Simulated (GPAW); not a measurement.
## Near-edge structure at the Ag L₃ edge of AlAg (P-6m2)

What does one-electron theory with a core hole give for the Ag L₃ edge of AlAg (P-6m2)?

Program: GPAW 26.7.0. Level of theory: X-ray absorption from dipole matrix elements to empty bands, plane-wave PAW LDA. Results are calculated unless marked as measured.

## (1) The starting structure

The structure is hexagonal, space group P-6m2 (No. 187). The conventional cell has a = 2.926 Å, b = 2.926 Å, c = 4.428 Å, α = 90.00°, β = 90.00°, γ = 120.00°. Ag has 6 Al at 2.78 Å and 6 Ag at 2.93 Å nearest. Al has 6 Ag at 2.78 Å and 6 Al at 2.93 Å nearest. Farther neighbours are not listed.

As a file:

```xyz
2
Lattice="2.9264 0.0000 0.0000 -1.4632 2.5343 0.0000 0.0000 0.0000 4.4276" Properties=species:S:1:pos:R:3 pbc="T T T"
Ag    1.4632    0.8448    0.0000
Al    0.0000    0.0000    2.2138
```

## (2) The field without a hole

The ground state comes first: it tells whether the system has a gap, which decides how the excited electron is treated.

Input file scf.py:

```python
import numpy as np
from ase import Atoms
from ase.parallel import parprint, paropen
from gpaw import GPAW, PW, FermiDirac, Mixer, MixerDif, setup_paths
from gpaw.test import gen
setup_paths.insert(0, '.')
gen('Ag', name='nch2p', xcname='LDA', corehole=(2, 1, 0), write_xml=True)
from gpaw.mpi import world
world.barrier()

atoms = Atoms('AgAl',
    cell=[[2.92638655, 0, 0],
     [-1.46319328, 2.5343251, 0],
     [0, 0, 4.42760443]],
    scaled_positions=[[0.66666667, 0.33333333, 0],
     [0, 0, 0.5]],
    pbc=True)
atoms.calc = calc = GPAW(legacy_gpaw=True, mode=PW(430), xc='LDA', setups={0: 'nch2p'},
    kpts={'size': (10, 10, 6), 'gamma': True}, occupations=FermiDirac(0.05),
    charge=0, mixer=Mixer(0.1, 5, 50), maxiter=150,
    convergence={'density': 0.0001}, txt='scf.txt')
energy = atoms.get_potential_energy() + calc.get_reference_energy()
ef = calc.get_fermi_level()
out = dict(energy=energy, fermi=ef, forces=atoms.get_forces().tolist())
parprint(f'all-electron energy {energy:.4f} eV, Fermi level {ef:.4f} eV')
ev = np.array([[calc.get_eigenvalues(k, s) for k in range(len(calc.get_ibz_k_points()))] for s in range(calc.get_number_of_spins())])
out['homo'], out['lumo'], out['counts'] = ev[ev < ef].max(), ev[ev > ef].min(), sorted(set((ev < ef).sum((0, 2)).tolist()))
out['filled'] = (ev[:, 0] < ef).sum(1).tolist()
import json
with paropen('out.json', 'w') as f:
    json.dump(out, f)
```

Command:

```console
> OMP_NUM_THREADS=1 mpirun -n 2 gpaw python scf.py
```

Numbers of over 12 decimals in the logs are rounded to 6 here.

The program printed:

```text
Input parameters:
  convergence: {density: 0.0001}
  kpts: {gamma: True,
         size: (10, 10, 6)}
  maxiter: 150
  mixer: {backend: pulay,
          beta: 0.1,
          method: separate,
          nmaxold: 5,
          weight: 50}
  mode: {ecut: 430.0,
         name: pw}
  occupations: {fixmagmom: False,
                name: fermi-dirac,
                width: 0.05}
  setups: {0: nch2p}

Initialize ...

[... PAW data sets ...]

Reference energy: -151042.953561  # eV

Spin-paired calculation

[... convergence settings ...]
Symmetries present (total): 2
  [... symmetry matrices ...]

600 k-points: 10 x 10 x 6 Monkhorst-Pack grid + [1/20,1/20,1/12]
208 k-points in the irreducible part of the Brillouin zone
       k-points in crystal coordinates                weights
   0:     0.00000000    0.00000000    0.00000000          1/600
   1:     0.00000000    0.00000000    0.16666667          2/600
   2:     0.00000000    0.00000000    0.33333333          2/600
   3:     0.00000000    0.00000000    0.50000000          1/600
   4:     0.00000000    0.10000000    0.00000000          2/600
   5:     0.00000000    0.10000000    0.16666667          4/600
   6:     0.00000000    0.10000000    0.33333333          4/600
   7:     0.00000000    0.10000000    0.50000000          2/600
   8:     0.00000000    0.20000000    0.00000000          2/600
   9:     0.00000000    0.20000000    0.16666667          4/600
          ...
 207:     0.50000000    0.50000000    0.50000000          1/600

Wave functions: Plane wave expansion
  Cutoff energy: 430.000 eV
  Number of coefficients (min, max): 649, 683
  Pulay-stress correction: 0.000000 eV/Ang^3 (de/decut=0.000000)
  Using FFTW library
  Wavefunction extrapolation:
    Improved wavefunction reuse through dual PAW basis

Occupation numbers: Fermi-Dirac:
  width: 0.0500  # eV

Eigensolver
   Davidson(niter=2)

Densities:
  Coarse grid: 14*14*24 grid
  Fine grid: 28*28*48 grid
  Total Charge: 0.000000

Density mixing:
  Method: separate
  Backend: pulay
  Linear mixing parameter: 0.1
  old densities: 5
  Width of damping distribution: 1.1
  Damping of long wavelength oscillations: 50

[... Hamiltonian set-up ...]
Number of atoms: 2
Number of atomic orbitals: 16
Number of bands in calculation: 16
Number of valence electrons: 20
Bands to converge: occupied

... initialized

Initializing position-dependent things.

Density initialized from atomic densities
Creating initial wave functions:
  16 bands from LCAO basis set

       Al

           Ag

Atomic positions and initial magnetic moments

Positions:
   0 Ag     1.463193    0.844775    0.000000    ( 0.0000,  0.0000,  0.0000)
   1 Al     0.000000    0.000000    2.213802    ( 0.0000,  0.0000,  0.0000)

Unit cell:
           periodic     x           y           z      points  spacing
  1. axis:    yes    2.926387    0.000000    0.000000    14     0.1810
  2. axis:    yes   -1.463193    2.534325    0.000000    14     0.1810
  3. axis:    yes    0.000000    0.000000    4.427604    24     0.1845

  Lengths:   2.926387   2.926387   4.427604
  Angles:   90.000000  90.000000 120.000000

Effective grid spacing dv^(1/3) = 0.1911

iter:   1    -9.176582
iter:   2    -8.628991   -2.04  -1.25
iter:   3    -8.286249   -2.07  -1.36
iter:   4    -8.256162   -3.31  -1.60
iter:   5    -8.252135   -3.84  -1.96
iter:   6    -8.249301c  -4.25  -2.42
iter:   7    -8.248995c  -5.04  -3.15
iter:   8    -8.249017c  -5.81  -3.46
iter:   9    -8.249006c  -6.90  -3.72
iter:  10    -8.249007c  -8.24c -4.52c

Converged after 10 iterations.

Dipole moment: (2.497820, -1.442117, -0.000000) |e|*Ang

Energy contributions relative to reference atoms: (reference = -151042.953561)

Kinetic:         -1.405164
Potential:       +1.604090
External:        +0.000000
XC:              -8.644308
Entropy (-ST):   -0.003306
Local:           +0.198029
SIC:             +0.000000
--------------------------
Free energy:     -8.250660
Extrapolated:    -8.249007

Showing only first 2 kpts
 Kpt  Band  Eigenvalues  Occupancy
  0     8      3.42890    2.00000
  0     9      5.49294    2.00000
  0    10      8.47252    0.00707
  0    11     19.14455    0.00000

  1     8      3.41995    2.00000
  1     9      4.22938    2.00000
  1    10     10.11608    0.00000
  1    11     19.35444    0.00000

Fermi level: 8.19042

No gap
No difference between direct/indirect transitions

Forces in eV/Ang:
  0 Ag    0.00001   -0.00000    0.00000
  1 Al   -0.00000    0.00000    0.00000
Scalar-relativistic atomic LDA calculation for Ag (Silver, Z=47)
Core hole in 2p state (2p occupation: 6.0)
750 radial gridpoints.
|------------------------------------------------|
|------------------------------------------------|
[... the atom generator's iteration count ...]

Energy contributions:
-------------------------
Kinetic:    +5510.000836
XC:          -144.101411
Potential: -10674.873107
-------------------------
Total:      -5308.973682

state      eigenvalue         ekin         rmax
-----------------------------------------------
1s^2.0 :  -928.776947  1179.357643        0.020
2s^2.0 :  -136.824728   242.894140        0.114
2p^6.0 :  -122.903624   232.029195        0.091
3s^2.0 :   -25.066491    67.390895        0.333
3p^6.0 :   -20.478896    62.614659        0.326
3d^10.0:   -13.189680    56.492786        0.273
4s^2.0 :    -3.490816    17.123243        0.822
4p^6.0 :    -2.156374    14.169811        0.875
4d^10.0:    -0.281652     7.720670        1.037
5s^1.0 :    -0.173029     1.452445        2.486
5p^0.0 :    -0.031010     0.511555        3.670
-----------------------------------------------
(units: Bohr and Hartree)

Generating PAW setup
Kinetic energy of the core from tauc = 5480.834994470543
Cutoffs:
rc(s)=2.430
rc(p)=2.510
rc(d)=2.230
rc(vbar)=2.460
rc(comp)=2.370
rc(nct)=2.510

Kinetic energy of the core states: 5346.322821
Charge: 0.0
Core electrons: 30.0
Valence electrons: 17.0
Pseudo-core charge: 0.069447
Shape function alpha=1.780
Pseudo-electron charge 6.189384
state    eigenvalue         norm
--------------------------------
5s(1) :    -0.173029     1.052842
*s    :     0.826971
4p(6) :    -2.156374     0.098157
5p(0) :    -0.031010     1.000632
4d(10):    -0.281652     0.447815
*d    :     0.718348
--------------------------------

Diagonalizing with gridspacing h=0.050

state   all-electron     PAW
-------------------------------
5s:      -0.173029    -0.173164
4p:      -2.156374    -2.156890
4d:      -0.281652    -0.282465
*f:                    0.070818
-------------------------------
all-electron energy -151051.2026 eV, Fermi level 8.1904 eV
```

Elapsed: 29 s, on 2 MPI ranks of Arm Neoverse N1, shared host; peak memory 0.19 GiB; 59 s of CPU time.

The mesh shows no gap, so the system is treated as a metal and the core electron is put at the Fermi level (neutral cell).

## (3) Spectrum without a core hole, Ag atom 1

Without a hole the spectrum is the empty density of states of the right symmetry on the absorber, weighted by matrix elements. It needs only the small cell and serves as the baseline. The data set with a hole of occupation 0 only carries the core orbital.

The absorber has 6 Al at 2.78 Å and 6 Ag at 2.93 Å (anticuboctahedral, as in hcp, site symmetry -6m2).

Input file xas.py:

```python
import numpy as np
from ase import Atoms
from ase.parallel import parprint, paropen
from gpaw import GPAW, PW, FermiDirac, Mixer, MixerDif, setup_paths
from gpaw.test import gen
setup_paths.insert(0, '.')
gen('Ag', name='nch2p', xcname='LDA', corehole=(2, 1, 0), write_xml=True)
from gpaw.mpi import world
world.barrier()

atoms = Atoms('AgAl',
    cell=[[2.92638655, 0, 0],
     [-1.46319328, 2.5343251, 0],
     [0, 0, 4.42760443]],
    scaled_positions=[[0.66666667, 0.33333333, 0],
     [0, 0, 0.5]],
    pbc=True)
atoms.calc = calc = GPAW(legacy_gpaw=True, mode=PW(430), xc='LDA', setups={0: 'nch2p'},
    kpts={'size': (13, 13, 8), 'gamma': True}, occupations=FermiDirac(0.1),
    charge=0, mixer=Mixer(0.1, 5, 50), maxiter=150,
    convergence={'density': 0.0001}, txt='scf.txt')
energy = atoms.get_potential_energy() + calc.get_reference_energy()
ef = calc.get_fermi_level()
out = dict(energy=energy, fermi=ef, forces=atoms.get_forces().tolist())
parprint(f'all-electron energy {energy:.4f} eV, Fermi level {ef:.4f} eV')
ev = np.array([[calc.get_eigenvalues(k, s) for k in range(len(calc.get_ibz_k_points()))] for s in range(calc.get_number_of_spins())])
out['homo'], out['lumo'], out['counts'] = ev[ev < ef].max(), ev[ev > ef].min(), sorted(set((ev < ef).sum((0, 2)).tolist()))
out['filled'] = (ev[:, 0] < ef).sum(1).tolist()

from ase.units import Ha
from gpaw.xas import dipole_matrix_elements
nb = int(calc.get_number_of_electrons() / 2) + 23
top = nb
nscf = calc.fixed_density(kpts={'size': (7, 7, 4), 'gamma': True},
    convergence={'eigenstates': 1.0}, txt='nscf.txt')
nscf.diagonalize_full_hamiltonian(nbands=nb)
cell = atoms.cell.array
ops = [cell.T @ U.T @ np.linalg.inv(cell.T) for U in nscf.wfs.kd.symmetry.op_scc]
E = np.arange(-25, 34, 0.1)
fwhm = np.interp(E, [4, 25], [2.4, 3.5])
Y, X, zero, highest = 0, 0, 1e9, 1e9
for spin in range(nscf.get_number_of_spins()):
    wfs = nscf.wfs
    A = dipole_matrix_elements(wfs.setups[0])
    eps = np.zeros((wfs.kd.nibzkpts, nb))
    d = np.zeros((3, A.shape[1], wfs.kd.nibzkpts, nb), complex)
    for kpt in wfs.kpt_u:
        if kpt.s == spin and 0 in kpt.P_ani:
            eps[kpt.k] = kpt.eps_n * Ha
            d[:, :, kpt.k] = (kpt.weight * wfs.nspins / 2) ** 0.5 * np.inner(A, kpt.P_ani[0])
    world.sum(eps)
    world.sum(d)
    T = np.einsum('amkn,bmkn->abkn', d, d.conj()).real
    T = sum(np.einsum('ai,ijkn,bj->abkn', R, T, R) for R in ops) / len(ops)
    empty = eps > ef
    zero, highest = min(zero, eps[empty].min()), min(highest, eps[:, top - 1].min())
    lines = [(eps, T, empty)] if spin == 0 else lines + [(eps, T, empty)]
for eps, T, empty in lines:
    f = np.einsum('aakn->akn', T).reshape(3, -1)
    x = eps.ravel() - zero
    w = np.interp(x, E, fwhm) / 2.35482
    g = np.exp(-0.5 * ((E[:, None] - x) / w) ** 2) / (w * (2 * np.pi) ** 0.5)
    Y = Y + (f * empty.ravel()) @ g.T
    X = X + (f * ~empty.ravel()) @ g.T
out.update(E=E.round(2).tolist(), xas=Y.tolist(), xes=X.tolist(), zero=zero, valid=highest - zero, nk=len(eps), nb=nb)
for i in range(0, len(E), 10):
    parprint(f'{E[i]:7.2f}', *(f'{v:10.3e}' for v in Y[:, i]))
import json
with paropen('out.json', 'w') as f:
    json.dump(out, f)
```

Command:

```console
> OMP_NUM_THREADS=1 mpirun -n 2 gpaw python xas.py
```

The program printed:

```text
Input parameters:
  convergence: {density: 0.0001}
  kpts: {gamma: True,
         size: (13, 13, 8)}
  maxiter: 150
  mixer: {backend: pulay,
          beta: 0.1,
          method: separate,
          nmaxold: 5,
          weight: 50}
  mode: {ecut: 430.0,
         name: pw}
  occupations: {fixmagmom: False,
                name: fermi-dirac,
                width: 0.1}
  setups: {0: nch2p}

Initialize ...

[...]
*d    :     0.718348
--------------------------------

Diagonalizing with gridspacing h=0.050

state   all-electron     PAW
-------------------------------
5s:      -0.173029    -0.173164
4p:      -2.156374    -2.156890
4d:      -0.281652    -0.282465
*f:                    0.070818
-------------------------------
all-electron energy -151051.2092 eV, Fermi level 8.2660 eV
[...]
32.00  4.345e-06  4.345e-06  4.918e-06
  33.00  4.149e-06  4.149e-06  4.801e-06
[key lines of the parts left out:]
Converged after 10 iterations.
Dipole moment: (2.500273, -1.443533, -0.000000) |e|*Ang
Free energy:     -8.263321
Fermi level: 8.26601
```

Elapsed: 1.7 min, on 2 MPI ranks; peak memory 0.29 GiB; 3.3 min of CPU time.

The Ag L₃ spectrum, Ag atom 1, no core hole (energy from the lowest empty level; intensity scaled to a mean of 1 over the first 20 eV; polarised curves are means over the symmetry-equivalent atoms):

```csv
E (eV),isotropic,ε ⊥ c,ε ∥ c
-2.0,0.05,0.04,0.05
-1.0,0.28,0.26,0.33
0.0,0.81,0.74,0.96
1.0,1.24,1.12,1.49
2.0,1.24,1.12,1.47
3.0,1.11,1.02,1.29
4.0,1.11,1.03,1.26
5.0,1.08,1.02,1.21
6.0,1.05,1.00,1.13
7.0,1.07,1.06,1.10
8.0,1.10,1.12,1.07
9.0,1.09,1.12,1.02
10.0,1.00,1.04,0.94
11.0,0.90,0.93,0.84
12.0,0.83,0.87,0.74
13.0,0.76,0.81,0.67
14.0,0.77,0.80,0.71
15.0,0.86,0.89,0.81
16.0,0.94,0.96,0.88
17.0,0.95,0.97,0.90
18.0,0.97,0.99,0.93
19.0,0.98,0.99,0.96
20.0,0.92,0.93,0.91
21.0,0.85,0.86,0.83
22.0,0.82,0.83,0.79
23.0,0.86,0.87,0.84
24.0,0.94,0.95,0.93
25.0,1.04,1.04,1.04
26.0,1.16,1.16,1.18
27.0,1.28,1.25,1.33
28.0,1.30,1.25,1.41
29.0,1.24,1.18,1.37
30.0,1.18,1.12,1.30
31.0,1.15,1.11,1.25
```

Main maxima below 30 eV (height): 1.4 eV (1.29), 8.4 eV (1.10), 18.6 eV (0.98) and 27.8 eV (1.31). At an L edge the dipole rule selects empty d and s states; the absorber's d shell is nominally full, so the onset shows only d character mixed into the empty bands.

The same matrix elements for filled bands give the Ag L₃ emission of Ag atom 1 (ground-state approximation; energy from the lowest empty level, largest value 1):

```csv
E (eV),emission
-24.00,0.00
-23.25,0.00
-22.50,0.00
-21.75,0.00
-21.00,0.00
-20.25,0.00
-19.50,0.00
-18.75,0.00
-18.00,0.00
-17.25,0.00
-16.50,0.00
-15.75,0.00
-15.00,0.00
-14.25,0.00
-13.50,0.00
-12.75,0.00
-12.00,0.00
-11.25,0.00
-10.50,0.00
-9.75,0.01
-9.00,0.05
-8.25,0.16
-7.50,0.39
-6.75,0.72
-6.00,0.97
-5.25,0.95
-4.50,0.69
-3.75,0.39
-3.00,0.19
-2.25,0.10
-1.50,0.06
-0.75,0.04
0.00,0.03
0.75,0.01
1.50,0.00
2.25,0.00
3.00,0.00
```

Emission maxima: -5.6 eV (1.00).

## (4) Reference energy of the supercell

The photon energy needs a difference of total energies, so the cell and mesh of the coming hole run are first run without a hole.

scf.py: that of step 2 with these lines changed.

```diff
@@ -10,11 +10,25 @@
 
-atoms = Atoms('AgAl',
-    cell=[[2.92638655, 0, 0],
-     [-1.46319328, 2.5343251, 0],
-     [0, 0, 4.42760443]],
-    scaled_positions=[[0.66666667, 0.33333333, 0],
-     [0, 0, 0.5]],
+atoms = Atoms('Ag8Al8',
+    cell=[[0, -5.06865019, -4.42760443],
+     [0, 5.06865019, -4.42760443],
+     [5.8527731, 0, 4.42760443]],
+    scaled_positions=[[0.04166667, 0.20833333, 0.25],
+     [0.54166667, 0.70833333, 0.25],
+     [0.29166667, 0.45833333, 0.75],
+     [0.91666667, 0.58333333, 0.5],
+     [0.66666667, 0.33333333, 0],
+     [0.79166667, 0.95833333, 0.75],
+     [0.41666667, 0.08333333, 0.5],
+     [0.16666667, 0.83333333, 0],
+     [0.75, 0.75, 0],
+     [0.25, 0.25, 0],
+     [0, 0, 0.5],
+     [0.625, 0.125, 0.25],
+     [0.375, 0.875, 0.75],
+     [0.5, 0.5, 0.5],
+     [0.125, 0.625, 0.25],
+     [0.875, 0.375, 0.75]],
     pbc=True)
 atoms.calc = calc = GPAW(legacy_gpaw=True, mode=PW(430), xc='LDA', setups={0: 'nch2p'},
-    kpts={'size': (10, 10, 6), 'gamma': True}, occupations=FermiDirac(0.05),
+    kpts={'size': (3, 3, 3), 'gamma': True}, occupations=FermiDirac(0.1),
     charge=0, mixer=Mixer(0.1, 5, 50), maxiter=150,
```

Command:

```console
> OMP_NUM_THREADS=1 mpirun -n 2 gpaw python scf.py
```

The program printed:

```text
Input parameters:
  convergence: {density: 0.0001}
  kpts: {gamma: True,
         size: (3, 3, 3)}
  maxiter: 150
  mixer: {backend: pulay,
          beta: 0.1,
          method: separate,
          nmaxold: 5,
          weight: 50}
  mode: {ecut: 430.0,
         name: pw}
  occupations: {fixmagmom: False,
                name: fermi-dirac,
                width: 0.1}
  setups: {0: nch2p}

Initialize ...

[...]
<dir> UserWarning: Initial realspace grid (35,35,36) inconsistent with symmetries.
  warnings.warn(
<dir> UserWarning: Using symmetrized grid: (36,36,36).

  warnings.warn('Using symmetrized grid: ({},{},{}).\n'.format(*N_c))
<dir> UserWarning: Initial realspace grid (35,35,36) inconsistent with symmetries.
  warnings.warn(
<dir> UserWarning: Using symmetrized grid: (36,36,36).

  warnings.warn('Using symmetrized grid: ({},{},{}).\n'.format(*N_c))
all-electron energy -1208409.7394 eV, Fermi level 8.3180 eV
[key lines of the parts left out:]
Converged after 11 iterations.
Dipole moment: (0.000022, 0.855900, 0.000015) |e|*Ang
Free energy:    -66.164545
Fermi level: 8.31800
```

Run time: 2.2 min. Hardware: 2 MPI ranks; peak memory 0.38 GiB.

Reference energy: -1208409.739 eV with the cores included.

(Part 1 of 3 ends here.)

[Banner, clock and machine lines of the logs are left out without a mark of their own.]

[Logs are printed without paths, hosts, clocks, repeated set-up lines and the standing remarks that a program may print on its own settings, such as how far it seeks lower states.]

[Hosts, paths, dates, database ids (printed as entryN), source tags and the programs' standing remarks are cut or masked in the printed files.]

[Lists of maxima count a maximum above −3 eV only where it reaches 4 % of the highest in the window and stands out from its surroundings by 2 % of it (1.5 % where it reaches 55 %); shoulders and weaker maxima are passed over, and of the rest the first, up to two pre-edge ones and the few strongest are named.]
